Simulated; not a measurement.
**From PBEsol to G0W0: Ge3H2 (hydrogen-terminated (110) film, 3 layers)**

Aim: the quasiparticle gap of Ge3H2 (hydrogen-terminated (110) film, 3 layers), starting from PBEsol.

Program: an electronic-structure code. Level of theory: PBEsol, then G0W0 on it, plane waves, PAW. Results are calculated unless marked as measured.

## 1. The starting structure

The cell holds 10 atoms: 6 Ge and 4 H. Cell: a = 4.001 Å, b = 5.658 Å, c = 36.100 Å, α = 90.0°, β = 90.0°, γ = 90.0°. It derives from Ge. Vacuum lies along c.

The structure was relaxed with PBEsol (ions only). The runs that relaxed it are not among those shown. The Coulomb interaction is cut off across the vacuum.

The logs state that the PAW files were generated under PBE.

## 2. Bands along the symmetry lines

Levels along a band path and on the mesh show where this functional puts the band edges.

This step: DFT, PBEsol, plane waves, PAW; PAW set soft_1.

Input file input.yaml:

```yaml
crystal:
  lattice:
    - [4.000810168, 0.0, 0.0]
    - [0.0, 5.658, 0.0]
    - [0.0, 0.0, 36.1]
  atoms:
    - { symbol: Ge, position: [0.0, 0.0028933732, 0.4454476019] }
    - { symbol: Ge, position: [0.0, 0.7498390327, 0.5] }
    - { symbol: Ge, position: [0.5, 0.5001609673, 0.5] }
    - { symbol: Ge, position: [0.5, 0.2471066268, 0.4454476019] }
    - { symbol: Ge, position: [0.0, 0.0028933732, 0.5545523981] }
    - { symbol: Ge, position: [0.5, 0.2471066268, 0.5545523981] }
    - { symbol: H, position: [0.0, 0.8434685722, 0.4104954559] }
    - { symbol: H, position: [0.5, 0.4065314278, 0.4104954559] }
    - { symbol: H, position: [0.0, 0.8434685722, 0.5895045441] }
    - { symbol: H, position: [0.5, 0.4065314278, 0.5895045441] }
  periodic: [true, true, false]
kpoints:
  mp_grid: { grid: [6, 4, 1] }
  band_path:
    path: [[0, 0, 0], [0.5, 0, 0], [0.5, 0.5, 0], [0, 0.5, 0], [0, 0, 0]]
    npoints: 10
hamiltonian:
  xc: pbesol
  pseudopotentials: { kind: paw, paw: { folder: soft_1 }, xc_functional: pbe }
scf:
  occupations: { method: fermi_dirac, width: 0.02 }
  n_extra_bands: 7
output:
  eigenvalues: true
  write_density: true
  write_potential: true
  elf: true
  volumetric_format: npy
```

Started as:

```
> dft run input.yaml --threads 3 --pin off --max-ram 92160MiB --backend cuda --events-out ev --progress --plain --runs-dir out --devices 1 --max-vram 13GiB
```

Numbers of over 12 decimals in the logs are rounded to 6 here.

The program printed:

```text
scf.n_extra_bands = 7 over 44 filled bands (N_el = 88.0): the run solves 51 bands
GPUs: using 1 of 1 available (devices: 1).
Engine: dft, x86_64-unknown-linux-gnu
Pseudopotentials: kind: paw
Pseudopotential: Ge, paw, valence charge 14, recommended cutoff 420 eV (normal), soft_1/Ge.paw
Pseudopotential: H, paw, valence charge 1, recommended cutoff 420 eV (normal), soft_1/H.paw
Functional definition: PBEsol
  exchange = pbesol_x
  correlation = pbesol_c
device memory: the entry about to start is reckoned to put 6.6 GiB on a device that reports 55.1 GiB free (of which the cap on the GPU budget leaves the run 13.0 GiB)
GPU FFT provider: cuFFT
GPU libraries: cuBLAS 13.8.2, cuFFT 12.4.0, cuSOLVER 12.3.4
Crystal: 10 atoms, lattice volume = 817.181 Å³
Basis set: ecut = 420 eV, 16051 PW (Γ)
Bands: 51, of which v1, the nominal top of the filled ones, is band 44 counted from 1 (43 counted from 0)
Symmetry: 8 space group operations
Space group: Pmma (ITA 51), of the structure as read, at distance tolerance 9.3e-5 Å
k-points: 12 of 24
Non-local potential: Ge, projectors of the file, l = 0: 2, l = 1: 2, l = 2: 3, l = 3: 1
Non-local potential: H, projectors of the file, l = 0: 2, l = 1: 1
PAW form: soft (Blöchl's): semilocal exchange-correlation on the pseudo side does not see the compensation charge
PAW frozen core: Ge, regenerated for the run's functional, and the local potential with it (the file was generated under x = pbe(κ = 0.804, μ = 0.219515), c = pbe(β = 0.066725))
PAW one-centre angular grid: Ge, 590 points (default); XC on 64 Gauss nodes
PAW one-centre angular grid: H, 110 points (default); XC on 64 Gauss nodes
Initial density: superposition of atomic densities (neutral atoms: chi_scale 0, normalization atom)
Initial wavefunctions: pseudopotential atomic-orbital guess
GPU buffer pool allocated for 262440 grid points (all kernels)
GPU transforms: local potential and band sums: pruned to the plane-wave sphere, on 27×40×243
Functional: x = pbesol(κ = 0.804, μ = 0.123457), c = pbesol(β = 0.046)
SCF iter   1: F=—  HF=-25583.536147 eV  |F-HF|=—  |Δ(HF+E_count)|=         —  Δρ=2.33e-2  dr2=3.74e0  ethr=3.10e-3  ⟨swp⟩=11.1  Hψ=2787  notcnv=0
preconditioner: auto → Resta (q_TF=auto, 1.882 Å⁻¹)  ε∞=1.3  [insulator: Δε(μ)=1.253 eV  Ē_g=21.376 eV  σ=0.020 eV  W_gap=1.00  n_scr=76 (ndim 8)  ℏωp=12.2 eV  f_vac=0.748  D(μ)=0.00/eV (n_scr^D=0)  ε∞_Penn≈1.3  vacuum switching on, ρ_ref=3.3e-2 e/Å³]
SCF iter   2: F=—  HF=-25582.649265 eV  |F-HF|=—  |Δ(HF+E_count)|=   8.87e-1  Δρ=1.01e-2  dr2=7.01e-1  ethr=3.10e-3  ⟨swp⟩=3.0  Hψ=912  notcnv=0  defer=28
SCF iter   3: F=—  HF=-25582.510172 eV  |F-HF|=—  |Δ(HF+E_count)|=   1.39e-1  Δρ=1.75e-3  dr2=1.08e-1  ethr=7.97e-4  ⟨swp⟩=4.4  Hψ=895  notcnv=0  defer=28
SCF iter   4: F=—  HF=-25582.485547 eV  |F-HF|=—  |Δ(HF+E_count)|=   2.46e-2  Δρ=8.91e-4  dr2=5.07e-3  ethr=1.23e-4  ⟨swp⟩=4.2  Hψ=1009  notcnv=0  defer=28
SCF iter   5: F=—  HF=-25582.485608 eV  |F-HF|=—  |Δ(HF+E_count)|=   6.19e-5  Δρ=2.27e-4  dr2=4.30e-4  ethr=5.76e-6  ⟨swp⟩=3.2  Hψ=957  notcnv=0  defer=29
SCF iter   6: F=—  HF=-25582.485641 eV  |F-HF|=—  |Δ(HF+E_count)|=   3.23e-5  Δρ=4.17e-5  dr2=1.45e-5  ethr=4.88e-7  ⟨swp⟩=3.7  Hψ=1297  notcnv=0  defer=29
SCF iter   7: F=—  HF=-25582.485872 eV  |F-HF|=—  |Δ(HF+E_count)|=   2.31e-4  Δρ=1.42e-5  dr2=1.22e-6  ethr=1.65e-8  ⟨swp⟩=2.7  Hψ=1135  notcnv=0  defer=29
SCF iter   8: F=—  HF=-25582.485872 eV  |F-HF|=—  |Δ(HF+E_count)|=   2.38e-7  Δρ=5.39e-6  dr2=1.75e-7  ethr=1.39e-9  ⟨swp⟩=2.6  Hψ=1130  notcnv=0  defer=29
SCF iter   9: F=-25582.485873 eV  HF=-25582.485873 eV  |F-HF|=9.52e-9  |Δ(HF+E_count)|=   1.95e-7  Δρ=1.12e-6  dr2=9.06e-9  ethr=1.14e-10  ⟨swp⟩=15.9  Hψ=2620  notcnv=0
SCF 1 converged in 9 iterations: F = -25582.485873 eV  dr2 = 9.06e-9
  greatest PAW one-centre occupation: 0.998 electrons in one spin orbital (limit 2), on the Ge atom at site 5 (counted from 0), in its partial waves of l = 2
device memory: the entry about to start is reckoned to put 4.9 GiB on a device that reports 54.9 GiB free (of which the cap on the GPU budget leaves the run 13.0 GiB)
NSCF: frozen V_eff on 41 k-points
WARN: The output density's exchange-correlation potential varies sharply where the density is thin. Do not read a vacuum level from v_tot or v_xc, or from such a field of the output density. On a cell that repeats whose density bears no net charge and no dipole along the vacuum's axis use v_es (v_loc + v_h of the components); under efield.dipole_correction with no amplitude use v_es + v_field, which holds any externa [...]
SCF converged after 9 iterations
Free energy (F): -25582.485873 eV
Harris-Foulkes:  -25582.485873 eV  (|F-HF|=9.52e-9)
Internal energy: -25582.485873 eV  (E = F + TS)
E sigma→0 (E₀):  -25582.485873 eV
Fermi energy:    -3.931707 eV
--- Per-component energies (eV) ---
  E_band       = -2000.163801
  E_kinetic    = 607.734019
  E_local      = -230896.778590  (includes V_loc(G=0)·N_el)
  E_nonlocal   = 1323.610738
  E_hartree    = 114580.471549
  E_xc         = -458.579784
  E_vxc        = -432.692889  (∫ρ·V_xc dr)
  E_paw        = -11842.195997  (= ΣΔE_a)
  E_vpaw       = -1762.967087  (= ΣTr[D̂ρ^β])
  E_aug_tail   = -0.003477  (compensation charges beyond the density's cutoff)
  E_ewald      = 101097.748044
  E_core_change = 5.507627  (= ΣΔE_core)
  E_smearing   = -0.000000  (= −TS)
  E_closure    = 0.000000  (closes the sum)
  Σ components = -25582.485873   (vs F -25582.485873, Δ=0.00e0)
--- Band table (eV; the first three rows and the last of 12) ---
  k-point 0: bands = [... 40 lower, -5.9050, -5.6437, -5.5891, -4.5024, -3.0426, -2.6541, -2.2181, -1.9479 (-1.9479°), ... 3 higher]
  k-point 1: bands = [... 40 lower, -6.0218, -5.7127, -5.6071, -5.0143, -3.0594, -2.8969, -2.6752, -1.5840 (-1.5840°), ... 3 higher]
  k-point 2: bands = [... 40 lower, -5.9429, -5.8463, -5.6789, -5.5690, -3.3610, -2.9132, -2.6054, -1.3785, ... 3 higher]
  k-point 11: bands = [... 40 lower, -6.8340, -6.8340, -6.3989, -6.3989, -2.3335, -2.3335, -0.6455, -0.6455, ... 3 higher]
  ° read free of the cell's end (the report's vacuum.weakly_bound_levels)
```

Wall time 20 s (1 × NVIDIA H100 80GB HBM3 (shared by 6 runs) with 3 threads of AMD EPYC 7R13 (Zen 3), shared host); peak memory 1.2 GiB.

The column dr2 measures how far the density is from self-consistency, as an energy; F and HF (Harris–Foulkes) agree once it is small.

Numbers from this step:

```yaml
filled_bands: 44
gap: 1.141 eV
valence_top_at: Γ
conduction_bottom_at: Y
least_direct_gap: 1.460 eV
cell_height: 36.1 Å
thickness_between_outer_atoms: 6.462 Å
ionisation_potential_top_face: 4.503 eV
electron_affinity_top_face: 3.361 eV
```

Over mesh and path the gap is 1.141 eV, from k = Γ to k = (0.000, 0.500, 0.000). The least direct gap found is 1.460 eV, at k = Γ. The program's warnings for this run: xc potential rough in thin density.

The electronic bands at the labelled points (eV, zero at the top of the highest nominally filled band):

| point | band 41 | band 42 | band 43 | band 44 | band 45 | band 46 | band 47 | band 48 |
| --- | --- | --- | --- | --- | --- | --- | --- | --- |
| Γ | -1.40 | -1.14 | -1.09 | 0.00 | 1.46 | 1.85 | 2.28 | 2.55 |
| halfway | -2.77 | -2.32 | -1.67 | -1.53 | 1.96 | 2.42 | 2.98 | 3.01 |
| X | -3.09 | -3.09 | -2.11 | -2.11 | 1.85 | 1.85 | 2.36 | 2.36 |
| halfway | -2.32 | -2.32 | -2.26 | -2.26 | 1.99 | 1.99 | 2.80 | 2.80 |
| S | -2.33 | -2.33 | -1.90 | -1.90 | 2.17 | 2.17 | 3.86 | 3.86 |
| halfway | -2.49 | -1.78 | -1.74 | -1.39 | 2.28 | 2.61 | 3.34 | 3.86 |
| Y | -1.44 | -1.34 | -1.18 | -1.07 | 1.14 | 1.59 | 1.90 | 3.12 |
| halfway | -1.52 | -1.21 | -1.10 | -0.51 | 1.44 | 1.61 | 1.83 | 2.92 |
| Γ | -1.40 | -1.14 | -1.09 | 0.00 | 1.46 | 1.85 | 2.28 | 2.55 |

Electrostatic potential energy in the cb plane at fractional x = 0.000, with atoms of Ge and H within 0.2 Å of it. With pseudopotentials it is smooth inside the atoms' cores, unlike the true potential.

Values in eV, 8 rows by 16 columns, each cell a mean:
```
  0  -2 -17 -25 -16 -14 -13 -25 -19  -4   0   0   0   0   0   0
  0  -2 -16  -8 -13 -24 -16  -8 -14  -6   0   0   0   0   0   0
  0   0  -1  -1  -9 -25 -14  -1  -1  -1   0   0   0   0   0   0
  0   0   0  -1  -3  -8  -4  -1   0   0   0   0   0   0   0   0
  0   0   0  -1  -1  -1  -1  -1   0   0   0   0   0   0   0   0
  0   0  -1  -2  -1  -1  -1  -2  -1   0   0   0   0   0   0   0
  0   0  -4 -15  -6  -1  -4 -15  -6  -1   0   0   0   0   0   0
  0   0 -10 -24 -16  -2 -12 -24 -15  -1   0   0   0   0   0   0
```
Columns run along c (16.0 Å, from fractional 0.35 to 0.79 of the cell; values clipped at the 3rd and 97th percentile), rows up along b (5.7 Å). Atoms in or near the plane, at fractional coordinates: Ge at (0.45, 0.00), Ge at (0.50, 0.75), Ge at (0.55, 0.00), H at (0.41, 0.84), H at (0.59, 0.84).

ELF in the cb plane at fractional x = 0.000, with atoms of Ge and H within 0.2 Å of it. It is the smooth field of the valence electrons, not physical close to the nuclei.

Ten even steps from '0' (0.00 × 1e-1) to '9' (9.98 × 1e-1), each cell a mean:
```
02589997311367545752114799974100000000000000
14899999633576434775337999997300000000000000
15899999744674212576458999998410000000000000
02799999733553241455348999996200000000000000
00257887311344222443114788741000000000000000
00001221000234434431000122100000000000000000
00000000000023444310000000000000000000000000
00000000000001232100000000000000000000000000
00000000000000010000000000000000000000000000
00000000000000000000000000000000000000000000
00000001222100000012222100000000000000000000
00000013444320000124444210000000000000000000
00000123444432000234444320000000000000000000
00001233322343112343223332100000000000000000
00135664233245434542323566531000000000000000
```
Columns run along c (16.0 Å, from fractional 0.35 to 0.79 of the cell), rows up along b (5.7 Å). Atoms in or near the plane, at fractional coordinates: Ge at (0.45, 0.00), Ge at (0.50, 0.75), Ge at (0.55, 0.00), H at (0.41, 0.84), H at (0.59, 0.84).

## 3. The quasiparticle correction

G0W0 replaces the xc potential by a self-energy built once from the orbitals of the start. Levels are corrected in the window of bands that the input names, at points of the mesh.

This step: G0W0 on PBEsol, plane waves, PAW; PAW set soft_1.

input.yaml, the sections that differ from step 2:

```yaml
kpoints:
  mp_grid: { grid: [4, 4, 1] }
scf:
  occupations: { method: fixed }
  convergence: { dr2_threshold: 1.0e-10 }
gw:
  n_empty_bands: 1205
  ecut_chi: 75.0
  qp_bands: [v3, c3]
  qp_kpoints: band_edges
  screening: { model: contour_deformation }
# crystal, hamiltonian: as in step 2
# output: removed
```

The program printed:

```text
GPUs: using 1 of 1 available (devices: 1).
[...]
GPU FFT provider: cuFFT
GPU libraries: cuBLAS 13.8.2, cuFFT 12.4.0, cuSOLVER 12.3.4
Crystal: 10 atoms, lattice volume = 817.181 Å³
Basis set: ecut = 420 eV, 16051 PW (Γ)
Bands: 54, of which v1, the nominal top of the filled ones, is band 44 counted from 1 (43 counted from 0)
Symmetry: 8 space group operations
[...]
k-points: 9 of 16
[...]
GPU buffer pool allocated for 262440 grid points (all kernels)
[...]
SCF iter   1: F=—  HF=-25583.429111 eV  |F-HF|=—  |Δ(HF+E_count)|=         —  Δρ=2.34e-2  dr2=3.78e0  ethr=3.10e-3  ⟨swp⟩=5.8  Hψ=1732  notcnv=0  defer=71
[...]
SCF iter  11: F=-25582.372626 eV  HF=-25582.372626 eV  |F-HF|=2.26e-10  |Δ(HF+E_count)|=  5.09e-11  Δρ=4.29e-8  dr2=1.81e-11  ethr=1.00e-12  ⟨swp⟩=17.2  Hψ=2555  notcnv=0
SCF 1 converged in 11 iterations: F = -25582.372626 eV  dr2 = 1.81e-11
[...]
NSCF: frozen V_eff on 9 k-points
the band table was solved once the SCF had ended and its energy, with any forces and stress, was formed, with the checks that follow a solve (2406 applications of the Hamiltonian). They found nothing against the state; the energy, forces and stress were not computed again (output.eigenvalues in the input reference)
[...]
G₀W₀ screening: q 1/9
[... further progress lines ...]
SCF converged after 11 iterations
Free energy (F): -25582.372626 eV
[...]
Internal energy: -25582.372626 eV  (E = F + TS)
E sigma→0 (E₀):  -25582.372626 eV
Fermi energy:    -4.485421 eV
[...]
--- Band table (eV; the first three rows and the last of 9) ---
  k-point 0: bands = [... 40 lower, -5.8936, -5.6287, -5.5783, -4.4854, -3.0320, -2.6439, -2.2100, -1.9393 (-1.9393°), ... 6 higher]
  k-point 1: bands = [... 40 lower, -6.0099, -5.7012, -5.5920, -4.9975, -3.0495, -2.8868, -2.6663, -1.5754 (-1.5753°), ... 6 higher]
  k-point 2: bands = [... 40 lower, -5.9279, -5.8285, -5.6662, -5.5539, -3.3517, -2.9032, -2.5963, -1.3678, ... 6 higher]
  k-point 8: bands = [... 40 lower, -6.8220, -6.8220, -6.3858, -6.3858, -2.3194, -2.3194, -0.6362, -0.6362, ... 6 higher]
  ° read free of the cell's end (the report's vacuum.weakly_bound_levels)
--- G₀W₀: contour deformation, 7 samples at zero and on the imaginary axis and 1 off it, 16 q-points, 1205 empty bands' worth ---
  eigenvalues of the whole cell's RPA ε∞ on this k-mesh (on a slab, of 1 + 4πα/V) = 1.1760, 2.4570, 5.1570; static W/v taken at q = 0 is 0.486775
  bands read: the sum over 1249 bands ends inside a degenerate multiplet in 3 slots, whose members it reads at an even weight; the widest, k=6: bands 1249 to 1250 (counted from 1) at 1/2 each
  gw.qp_kpoints: band_edges: 5 of 9 stored k-points solved, in 1 pass; an edge of the gap read off the rows below is read off those points alone
    valence top: of the k-points left out ik 4 came nearest to being solved in a further pass, in band 44 (counted from 1, as in the quasiparticle table): it holds the edge there only if its correction is more favourable than any solved in that band by at least 1.345 eV; those differ by 0.167 eV
    conduction bottom: of the k-points left out ik 3 came nearest to being solved in a further pass, in band 45 (counted from 1, as in the quasiparticle table): it holds the edge there only if its correction is more favourable than any solved in that band by at least 0.615 eV; those differ by 0.228 eV
    ik  band        ε_KS         Σx   Σc(E_QP)       V_xc       Z   E_QP_lin       E_QP  E_QP is
     0    42     -5.6287   -15.3931     1.2740   -13.5578  0.7333    -6.2010    -6.1900  root
     0    43     -5.5783   -14.5575     1.0435   -12.9720  0.7393    -6.1293    -6.1203  root
     0    44     -4.4854   -15.5668     0.8248   -14.2696  0.7460    -4.9642    -4.9579  root
     0    45     -3.0320    -7.4838    -3.5699   -11.4769  0.7519    -2.6034    -2.6089  root
     0    46     -2.6439   -10.9085    -3.6566   -15.3424  0.7429    -1.8462    -1.8665  root
     0    47     -2.2100    -8.4782    -3.7886   -12.8548  0.7384    -1.6101    -1.6220  root
     1    42     -5.7012   -15.5262     1.2386   -13.7317  0.7362    -6.2664    -6.2569  root
     1    43     -5.5920   -15.4337     1.2618   -13.6140  0.7337    -6.1603    -6.1499  root
     1    44     -4.9975   -15.3441     0.9752   -13.8749  0.7416    -5.4986    -5.4915  root
     1    45     -3.0495    -9.3832    -3.4256   -13.4313  0.7513    -2.4151    -2.4270  root
     1    46     -2.8868    -7.5822    -3.5415   -11.5604  0.7509    -2.4442    -2.4501  root
     1    47     -2.6663    -9.1481    -3.5349   -13.2809  0.7459    -2.0562    -2.0685  root
     2    42     -5.8285   -15.2074     1.3114   -13.3853  0.7350    -6.3484    -6.3391  root
     2    43     -5.6662   -15.0811     1.1386   -13.4076  0.7375    -6.2097    -6.2010  root
     2    44     -5.5539   -15.4823     1.2523   -13.6746  0.7351    -6.1197    -6.1093  root
     2    45     -3.3517    -9.1268    -3.3374   -13.0648  0.7546    -2.7399    -2.7511  root
     2    46     -2.9032    -9.0930    -3.4002   -12.9940  0.7471    -2.3949    -2.4024  root
     2    47     -2.5963    -7.9789    -3.5214   -11.9781  0.7466    -2.1111    -2.1186  root
     6    42     -7.5797   -14.7310     1.8654   -12.2849  0.7108    -8.1728    -8.1604  root
     6    43     -6.6039   -14.9985     1.5735   -12.8226  0.7271    -7.2197    -7.2063  root
     6    44     -6.6039   -14.9985     1.5735   -12.8226  0.7271    -7.2197    -7.2063  root
     6    45     -2.6375    -6.7244    -3.4648   -10.5833  0.7583    -2.2388    -2.2435  root
     6    46     -2.6375    -6.7244    -3.4648   -10.5833  0.7583    -2.2388    -2.2435  root
     6    47     -2.1329    -7.3538    -3.5964   -11.3704  0.7505    -1.7070    -1.7127  root
     7    42     -6.8046   -15.0597     1.6040   -12.8696  0.7242    -7.4038    -7.3906  root
     7    43     -6.7459   -15.0538     1.7023   -12.7124  0.7235    -7.4005    -7.3850  root
     7    44     -6.7459   -15.0538     1.7023   -12.7124  0.7235    -7.4005    -7.3850  root
     7    45     -2.4991    -7.5542    -3.4851   -11.5127  0.7548    -2.0188    -2.0257  root
     7    46     -2.4991    -7.5542    -3.4851   -11.5127  0.7548    -2.0188    -2.0257  root
     7    47     -1.6906    -7.0966    -3.7127   -11.2532  0.7485    -1.2394    -1.2467  root
```

Run time: 97 s. Hardware: 1 × NVIDIA H100 80GB HBM3 (shared by 6 runs) with 3 threads; peak memory 6.7 GiB; 2.6 min of CPU time.

Numbers from this step:

| Item | Value |
| --- | --- |
| bands summed | 1249 |
| plane waves in the screening matrix | 1165 |
| q-points in the mesh | 16 |
| G0W0 gap over the corrected points | 2.207 eV |
| k of the valence top | 0, 0, 0 |
| k of the conduction bottom | 0, -0.5, 0 |
| starting gap on the mesh | 1.134 eV |
| Z at the valence top | 0.7460 |
| Z at the conduction bottom | 0.7546 |
| least direct G0W0 gap over the corrected points | 2.349 eV |

Over 5 of 9 irreducible mesh points the G0W0 gap is 2.207 eV, from k = Γ to k = (0.000, -0.500, 0.000). The PBEsol gap of this run on the mesh is 1.134 eV. The two states that bound the G0W0 gap lie that far apart at the start, so the correction of the gap is 2.207 − 1.134 = +1.073 eV. The start of this run differs from the step before in mesh (6×4×1 and 4×4×1).

Labels follow the order of the start: v1 is the top filled band, c1 the lowest empty one; levels that stay degenerate share a row, the window can cut a multiplet, doubted levels are not marked in this list, bands outside the window were not corrected, and the list may be a part of the corrected levels. Levels before and after the correction, in eV, zero at the valence-band top of each column:

|  | conduction bottom | valence top |
| --- | --- | --- |
| Kohn-Sham | 1.13 | 0.00 |
| G0W0 | 2.21 | 0.00 |

|  | level | occupation | energy (eV) |
| --- | --- | --- | --- |
| Kohn-Sham | Γ v3 | 2 | -1.143 |
| Kohn-Sham | Γ v2 | 2 | -1.093 |
| Kohn-Sham | Γ v1 | 2 | 0.000 |
| Kohn-Sham | Γ c1 | 0 | 1.453 |
| Kohn-Sham | Γ c2 | 0 | 1.842 |
| Kohn-Sham | Γ c3 | 0 | 2.275 |
| Kohn-Sham | (0 -0.5 0) v3 | 2 | -1.343 |
| Kohn-Sham | (0 -0.5 0) v2 | 2 | -1.181 |
| Kohn-Sham | (0 -0.5 0) v1 | 2 | -1.069 |
| Kohn-Sham | (0 -0.5 0) c1 | 0 | 1.134 |
| Kohn-Sham | (0 -0.5 0) c2 | 0 | 1.582 |
| Kohn-Sham | (0 -0.5 0) c3 | 0 | 1.889 |
| G0W0 | Γ v3 | 2 | -1.232 |
| G0W0 | Γ v2 | 2 | -1.162 |
| G0W0 | Γ v1 | 2 | 0.000 |
| G0W0 | Γ c1 | 0 | 2.349 |
| G0W0 | Γ c2 | 0 | 3.091 |
| G0W0 | Γ c3 | 0 | 3.336 |
| G0W0 | (0 -0.5 0) v3 | 2 | -1.381 |
| G0W0 | (0 -0.5 0) v2 | 2 | -1.243 |
| G0W0 | (0 -0.5 0) v1 | 2 | -1.151 |
| G0W0 | (0 -0.5 0) c1 | 0 | 2.207 |
| G0W0 | (0 -0.5 0) c2 | 0 | 2.556 |
| G0W0 | (0 -0.5 0) c3 | 0 | 2.839 |

The parts of the quasiparticle energy for the two states that bound the G0W0 gap, in eV on the run's own scale (QP = start + Σx + Σc − Vxc, with Σc at the quasiparticle energy):

| edge | k | band | start | Σx | Σc | Vxc | Z | QP |
| --- | --- | --- | --- | --- | --- | --- | --- | --- |
| valence top | Γ | 44 | −4.485 | −15.567 | 0.825 | −14.270 | 0.746 | −4.958 |
| conduction bottom | (0.000, -0.500, 0.000) | 45 | −3.352 | −9.127 | −3.337 | −13.065 | 0.755 | −2.751 |

(Part 1 of 2 ends here.)

[Paths, hosts, dates, memory and timing lines, banners, echoed tables and standing remarks are left out of the program output.]

[Logs are printed without paths, hosts, clocks, repeated set-up lines and the standing remarks that a program may print on its own settings, such as how far it seeks lower states.]

[Runs of the session that timed out or met a known fault of the program may be left out.]

[Cells called generated may have been cut or substituted from an entry of the Crystallography Open Database or the Materials Project.]

[Hosts, paths, dates, database ids (printed as entryN), source tags and the programs' standing remarks are cut or masked in the printed files.]
